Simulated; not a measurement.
# Amorphous B2O3: valence band and core levels, part 5 of 7

Wanted: XPS lines and valence band of amorphous B2O3, from a random start taken through short hot and cool dynamics.

DFT, PBEsol, plane-wave PAW, scalar-relativistic; PAW set soft_1.

So far. Step 5 (Dynamics at 300 K): Beyond half the shortest lattice vector, 3.8 Å, g(r) counts periodic images.

### Step 6. Relaxing the atoms

The quenched cell is relaxed to a local minimum.

File input.yaml:

```yaml
crystal:
  lattice:
    - [7.5910226672, 0.0, 0.0]
    - [0.0, 7.5910226672, 0.0]
    - [0.0, 0.0, 7.5910226672]
  atoms:
    - { symbol: B, position: [0.7856109418, 0.8896607922, 0.5675523796] }
    - { symbol: B, position: [-0.0159131402, 0.4016177415, 0.2375659657] }
    - { symbol: B, position: [0.13416689, 0.2933487948, -0.0612168885] }
    - { symbol: B, position: [0.7569858404, 0.6256289989, 0.359985575] }
    - { symbol: B, position: [0.5789840458, 0.7124663918, 0.9045171629] }
    - { symbol: B, position: [0.8632769647, 0.314249575, 0.5053636118] }
    - { symbol: B, position: [0.4685331762, 0.8752933615, 0.4808225564] }
    - { symbol: B, position: [0.5752692187, 0.9295063423, 0.1615729469] }
    - { symbol: B, position: [0.6163296257, 0.2094282004, 0.29270555] }
    - { symbol: B, position: [0.7211949786, 0.4606857041, 0.7551119235] }
    - { symbol: B, position: [0.4071977735, 0.3782069238, 0.7422123036] }
    - { symbol: B, position: [0.4755523812, 0.441245044, 0.4294787687] }
    - { symbol: B, position: [0.2926007625, 0.8054229378, 0.7458461346] }
    - { symbol: B, position: [0.0327197004, 1.0026576621, 0.7846825952] }
    - { symbol: O, position: [0.4798512701, 0.3346597674, 0.2769669511] }
    - { symbol: O, position: [0.4751840641, 0.8828570673, 1.305009176] }
    - { symbol: O, position: [0.8529068386, 0.4050814346, 0.6595897707] }
    - { symbol: O, position: [0.3121292882, 0.8472604942, 0.5777045496] }
    - { symbol: O, position: [0.8337676976, 0.7791074081, 1.4323519077] }
    - { symbol: O, position: [0.068712873, 1.3829143041, 0.085800901] }
    - { symbol: O, position: [0.7157715104, 0.2299657756, 0.4383744625] }
    - { symbol: O, position: [-0.3794470233, 0.8149371124, 1.04165527] }
    - { symbol: O, position: [-0.1541905072, 0.5256611904, 0.2411441458] }
    - { symbol: O, position: [-0.3524632142, 0.0922798226, 0.160463853] }
    - { symbol: O, position: [0.0519355022, 1.1420174889, 0.8954607657] }
    - { symbol: O, position: [0.5763129676, 0.3504539473, 0.7930234411] }
    - { symbol: O, position: [0.730547803, 0.6159685623, 0.847024286] }
    - { symbol: O, position: [0.1496670086, 0.8675670674, 0.8292514603] }
    - { symbol: O, position: [0.2697330721, 0.3497211744, -0.1499661394] }
    - { symbol: O, position: [-0.0940735766, 1.0007950565, 0.658121765] }
    - { symbol: O, position: [0.0126038472, 0.3115837772, 0.3967372277] }
    - { symbol: O, position: [0.5961629194, 0.57656762, 0.4401684044] }
    - { symbol: O, position: [0.4093557758, 0.7099686749, -0.1535601524] }
    - { symbol: O, position: [-0.3913369561, 0.9198038501, 0.5909417661] }
    - { symbol: O, position: [0.3593012354, 0.4122127565, 0.5631785995] }
kpoints:
  mp_grid: { grid: [2, 2, 2] }
scf:
  occupations: { method: fermi_dirac, width: 0.03 }
  n_extra_bands: 25
hamiltonian:
  xc: pbesol
  pseudopotentials: { kind: paw, paw: { folder: soft_1 }, xc_functional: pbe }
output:
  forces: true
relax:
  f_tol: 0.05
  max_steps: 60
```

Command:

```sh
$ dft run input.yaml --threads 8 --pin off --max-ram 23552MiB --backend cpu --events-out ev --progress --plain --runs-dir out
```

Numbers of over 12 decimals in the logs are rounded to 6 here.

Output:

```text
[...]
Crystal: 35 atoms, lattice volume = 437.422 Å³
Basis set: ecut = 420 eV, 8409 PW (Γ), exchange–correlation on 108×108×108 points (8 copies of the dense FFT grid, shifted against one another)
Bands: 109, of which v1, the nominal top of the filled ones, is band 84 counted from 1 (83 counted from 0)
Symmetry: 1 space group operations
[...]
k-points: 8
[...]
SCF iter   1: F=—  HF=-13955.718715 eV  |F-HF|=—  |Δ(HF+E_count)|=         —  Δρ=1.11e-1  dr2=4.58e1  ethr=3.10e-3  ⟨swp⟩=6.0  Hψ=3720  notcnv=0  defer=62
[...]
SCF iter   9: F=-13942.140796 eV  HF=-13942.140793 eV  |F-HF|=3.14e-6  |Δ(HF+E_count)|=   3.11e-6  Δρ=1.59e-5  dr2=1.54e-6  ethr=2.08e-8  ⟨swp⟩=4.0  Hψ=2661  notcnv=0
SCF 1 converged in 9 iterations: F = -13942.140796 eV  dr2 = 1.54e-6
[...]
relax step   1: F+E_penalty+E_count = -13942.14079646 eV  Δ(F+E_penalty+E_count) = +0.000e0 eV  max|allowed force component| = 3.234e0 eV/Å  Δτ_max = 0.0000 Å  (9 SCF iters, dr2 threshold 6.25e-5 eV, accepted)
[...]
SCF iter   6: F=-13942.998110 eV  HF=-13942.998126 eV  |F-HF|=1.54e-5  |Δ(HF+E_count)|=   6.02e-5  Δρ=9.89e-5  dr2=3.25e-5  ethr=4.83e-8  ⟨swp⟩=4.0  Hψ=2730  notcnv=0
SCF 2 converged in 6 iterations: F = -13942.998110 eV  dr2 = 3.25e-5
[...]
relax step   2: F+E_penalty+E_count = -13942.99811027 eV  Δ(F+E_penalty+E_count) = -8.573e-1 eV  max|allowed force component| = 1.743e0 eV/Å  Δτ_max = 0.1299 Å  (6 SCF iters, dr2 threshold 1.00e-4 eV, accepted)
[...]
SCF iter   7: F=-13943.401738 eV  HF=-13943.401735 eV  |F-HF|=2.83e-6  |Δ(HF+E_count)|=   1.14e-5  Δρ=2.02e-5  dr2=1.90e-6  ethr=2.65e-8  ⟨swp⟩=4.0  Hψ=2431  notcnv=0
SCF 3 converged in 7 iterations: F = -13943.401738 eV  dr2 = 1.90e-6
[...]
relax step   3: F+E_penalty+E_count = -13943.40173774 eV  Δ(F+E_penalty+E_count) = -4.036e-1 eV  max|allowed force component| = 2.769e-1 eV/Å  Δτ_max = 0.2000 Å  (7 SCF iters, dr2 threshold 1.00e-4 eV, accepted)
[...]
relax step   4: F+E_penalty+E_count = -13943.42962945 eV  Δ(F+E_penalty+E_count) = -2.789e-2 eV  max|allowed force component| = 1.455e-1 eV/Å  Δτ_max = 0.2000 Å  (7 SCF iters, dr2 threshold 4.79e-6 eV, accepted)
[...]
relax step   5: F+E_penalty+E_count = -13943.43139780 eV  Δ(F+E_penalty+E_count) = -1.768e-3 eV  max|allowed force component| = 1.339e-1 eV/Å  Δτ_max = 0.0976 Å  (8 SCF iters, accepted)
[...]
relax step   6: F+E_penalty+E_count = -13943.43722220 eV  Δ(F+E_penalty+E_count) = -5.824e-3 eV  max|allowed force component| = 2.766e-2 eV/Å  Δτ_max = 0.0652 Å  (6 SCF iters, dr2 threshold 4.95e-6 eV, accepted)
[...]
SCF iter   4: F=-13943.437223 eV  HF=-13943.437223 eV  |F-HF|=5.49e-9  |Δ(HF+E_count)|=   2.37e-7  Δρ=1.86e-6  dr2=1.14e-8  ethr=5.95e-11  ⟨swp⟩=4.0  Hψ=2664  notcnv=0
SCF 7 converged in 4 iterations: F = -13943.437223 eV  dr2 = 1.14e-8
relax step   7: F+E_penalty+E_count = -13943.43722326 eV  Δ(F+E_penalty+E_count) = -1.051e-6 eV  max|allowed force component| = 2.757e-2 eV/Å  Δτ_max = 0.0000 Å  (4 SCF iters, accepted)
SCF converged after 4 iterations
Free energy (F): -13943.437223 eV
[...]
Internal energy: -13943.437223 eV  (E = F + TS)
E sigma→0 (E₀):  -13943.437223 eV
Fermi energy:    2.850240 eV
[...]
--- Forces (eV/Å), atoms counted from 1 ---
  atom   1  B     -0.02201074    -0.00008461     0.00446042
  atom   2  B      0.00370204     0.00035936    -0.00253753
  atom   3  B      0.00723235     0.00270709     0.00108166
  atom   4  B      0.00369806    -0.00615798    -0.00325551
  atom   5  B      0.01637644     0.00394402    -0.00418817
  atom   6  B      0.02011255    -0.01748983    -0.00594596
  atom   7  B      0.00574819    -0.00821939    -0.02360241
  atom   8  B      0.00914774    -0.00248326    -0.00653616
  atom   9  B      0.00215643     0.00241799    -0.01135838
  atom  10  B      0.00128099     0.00876591     0.01759289
  atom  11  B     -0.00375420     0.01034827     0.00093957
  atom  12  B     -0.01047266    -0.01569113    -0.01588739
  atom  13  B     -0.01055562     0.01218470     0.01446301
  atom  14  B     -0.00080259     0.01540822     0.01061832
  atom  15  O     -0.00140377     0.01023648     0.01480670
  atom  16  O     -0.01293772     0.01046225    -0.00758821
  atom  17  O     -0.01187127     0.00933119     0.00119216
  atom  18  O      0.00470200    -0.00688627     0.00527476
  atom  19  O      0.00693293     0.00830388     0.00250277
  atom  20  O     -0.00073996     0.00371040     0.00009237
  atom  21  O     -0.00993212    -0.01589148    -0.02018603
  atom  22  O      0.00341168    -0.00174844     0.01796792
  atom  23  O     -0.02283210     0.00503978    -0.00744211
  atom  24  O      0.00305025     0.01632229     0.00323954
  atom  25  O     -0.00513025    -0.01939151     0.00226694
  atom  26  O      0.00937641     0.00776820    -0.01364709
  atom  27  O     -0.00341185    -0.01305155    -0.00055825
  atom  28  O      0.01065609    -0.01100294    -0.00636467
  atom  29  O      0.00923219     0.00080510     0.00236485
  atom  30  O     -0.00713956    -0.00092647     0.00588377
  atom  31  O     -0.00906426    -0.00456888     0.00155640
  atom  32  O      0.00914035    -0.00936802    -0.01681130
  atom  33  O     -0.01396458     0.01733150    -0.00614796
  atom  34  O      0.01716592    -0.01094776     0.01818750
  atom  35  O      0.00290954    -0.00154360     0.02757493
  max |Σ_I F_I| component: 9.34e-6 eV/Å
--- Relaxed structure (7 steps of the walk, 7 accepted, 0 SCFs on fresh bases) ---
  F+E_penalty+E_count = -13943.43722326 eV   max|allowed force component| = 2.757e-2 eV/Å
  atoms:
    - { symbol: B, position: [0.807876, 0.879400, 0.570038] }
    - { symbol: B, position: [-0.025203, 0.405380, 0.235897] }
    - { symbol: B, position: [0.119333, 0.292411, -0.056225] }
    - { symbol: B, position: [0.767679, 0.625891, 0.372590] }
    - { symbol: B, position: [0.590460, 0.705996, 0.908838] }
    - { symbol: B, position: [0.849676, 0.299599, 0.496776] }
    - { symbol: B, position: [0.487318, 0.879956, 0.495915] }
    - { symbol: B, position: [0.577046, 0.936735, 0.167953] }
    - { symbol: B, position: [0.600430, 0.230907, 0.278273] }
    - { symbol: B, position: [0.705217, 0.441815, 0.755065] }
    - { symbol: B, position: [0.383577, 0.381400, 0.722832] }
    - { symbol: B, position: [0.476872, 0.460295, 0.423850] }
    - { symbol: B, position: [0.308782, 0.812575, 0.754415] }
    - { symbol: B, position: [0.041541, 0.995738, 0.803038] }
    - { symbol: O, position: [0.476015, 0.360219, 0.270873] }
    - { symbol: O, position: [0.485754, 0.886675, 1.315777] }
    - { symbol: O, position: [0.849033, 0.385185, 0.656156] }
    - { symbol: O, position: [0.329228, 0.861134, 0.580962] }
    - { symbol: O, position: [0.861953, 0.764042, 1.440244] }
    - { symbol: O, position: [0.075189, 1.389394, 0.089194] }
    - { symbol: O, position: [0.700087, 0.221460, 0.430916] }
    - { symbol: O, position: [-0.371249, 0.817102, 1.044438] }
    - { symbol: O, position: [-0.160852, 0.528427, 0.239170] }
    - { symbol: O, position: [-0.381711, 0.110444, 0.145195] }
    - { symbol: O, position: [0.026936, 1.142667, 0.905769] }
    - { symbol: O, position: [0.554625, 0.345057, 0.770885] }
    - { symbol: O, position: [0.723157, 0.597698, 0.846527] }
    - { symbol: O, position: [0.168632, 0.873973, 0.847034] }
    - { symbol: O, position: [0.249029, 0.349205, -0.165710] }
    - { symbol: O, position: [-0.074097, 0.971650, 0.668128] }
    - { symbol: O, position: [-0.00387635, 0.307259, 0.387035] }
    - { symbol: O, position: [0.604999, 0.587042, 0.449213] }
    - { symbol: O, position: [0.426178, 0.700144, -0.165505] }
    - { symbol: O, position: [-0.366868, 0.910714, 0.599560] }
    - { symbol: O, position: [0.352176, 0.433218, 0.550528] }
```

Elapsed: 15 s, on 8 threads of Arm Neoverse V2, shared host; peak memory 1.9 GiB; 2 min of CPU time.

Relaxation path:

```tsv
step	energy less that of the first step (eV)	largest force component (eV/Å)
1	0.0000	3.2345
2	-0.8573	1.7428
3	-1.2609	0.2769
4	-1.2888	0.1455
5	-1.2906	0.1339
6	-1.2964	0.0277
7	-1.2964	0.0276
```

The atoms that moved most (Å):

```tsv
atom	dx	dy	dz	length
O24	-0.222	0.138	-0.116	0.286
O30	0.152	-0.221	0.076	0.279
O19	0.214	-0.114	0.060	0.250
O26	-0.165	-0.041	-0.168	0.239
B11	-0.179	0.024	-0.147	0.233
B9	-0.121	0.163	-0.110	0.231
O34	0.186	-0.069	0.065	0.209
O25	-0.190	0.005	0.078	0.205
```

Final coordinates:

```cif
data_structure
_symmetry_space_group_name_H-M 'P 1'
_symmetry_Int_Tables_number 1
_cell_length_a 7.5910
_cell_length_b 7.5910
_cell_length_c 7.5910
_cell_angle_alpha 90.000
_cell_angle_beta 90.000
_cell_angle_gamma 90.000
_cell_volume 437.42
loop_
_atom_site_label
_atom_site_type_symbol
_atom_site_fract_x
_atom_site_fract_y
_atom_site_fract_z
_atom_site_occupancy
B1 B 0.80788 0.87940 0.57004 1
B2 B 0.97480 0.40538 0.23590 1
B3 B 0.11933 0.29241 0.94378 1
B4 B 0.76768 0.62589 0.37259 1
B5 B 0.59046 0.70600 0.90884 1
B6 B 0.84968 0.29960 0.49678 1
B7 B 0.48732 0.87996 0.49591 1
B8 B 0.57705 0.93673 0.16795 1
B9 B 0.60043 0.23091 0.27827 1
B10 B 0.70522 0.44181 0.75507 1
B11 B 0.38358 0.38140 0.72283 1
B12 B 0.47687 0.46029 0.42385 1
B13 B 0.30878 0.81258 0.75442 1
B14 B 0.04154 0.99574 0.80304 1
O15 O 0.47601 0.36022 0.27087 1
O16 O 0.48575 0.88667 0.31578 1
O17 O 0.84903 0.38518 0.65616 1
O18 O 0.32923 0.86113 0.58096 1
O19 O 0.86195 0.76404 0.44024 1
O20 O 0.07519 0.38939 0.08919 1
O21 O 0.70009 0.22146 0.43092 1
O22 O 0.62875 0.81710 0.04444 1
O23 O 0.83915 0.52843 0.23917 1
O24 O 0.61829 0.11044 0.14520 1
O25 O 0.02694 0.14267 0.90577 1
O26 O 0.55463 0.34506 0.77088 1
O27 O 0.72316 0.59770 0.84653 1
O28 O 0.16863 0.87397 0.84703 1
O29 O 0.24903 0.34921 0.83429 1
O30 O 0.92590 0.97165 0.66813 1
O31 O 0.99612 0.30726 0.38704 1
O32 O 0.60500 0.58704 0.44921 1
O33 O 0.42618 0.70014 0.83449 1
O34 O 0.63313 0.91071 0.59956 1
O35 O 0.35218 0.43322 0.55053 1
```

Numbers from this step:

- free energy: -13943.4372 eV
- Fermi energy: 2.850 eV
- gap by band count: 5.724 eV

The relaxation ends 37 meV an atom lower, with a largest force component of 0.028 eV/Å.

[end of part 5 of 7]

[Logs are printed without paths, hosts, clocks, repeated set-up lines and the standing remarks that a program may print on its own settings, such as how far it seeks lower states.]

[Hosts, paths, dates, database ids (printed as entryN), source tags and the programs' standing remarks are cut or masked in the printed files.]

[Maps of the electrostatic potential energy from the program leave out the sawtooth potential of an applied field or a dipole correction, so their vacuum need not be flat; work functions include it.]
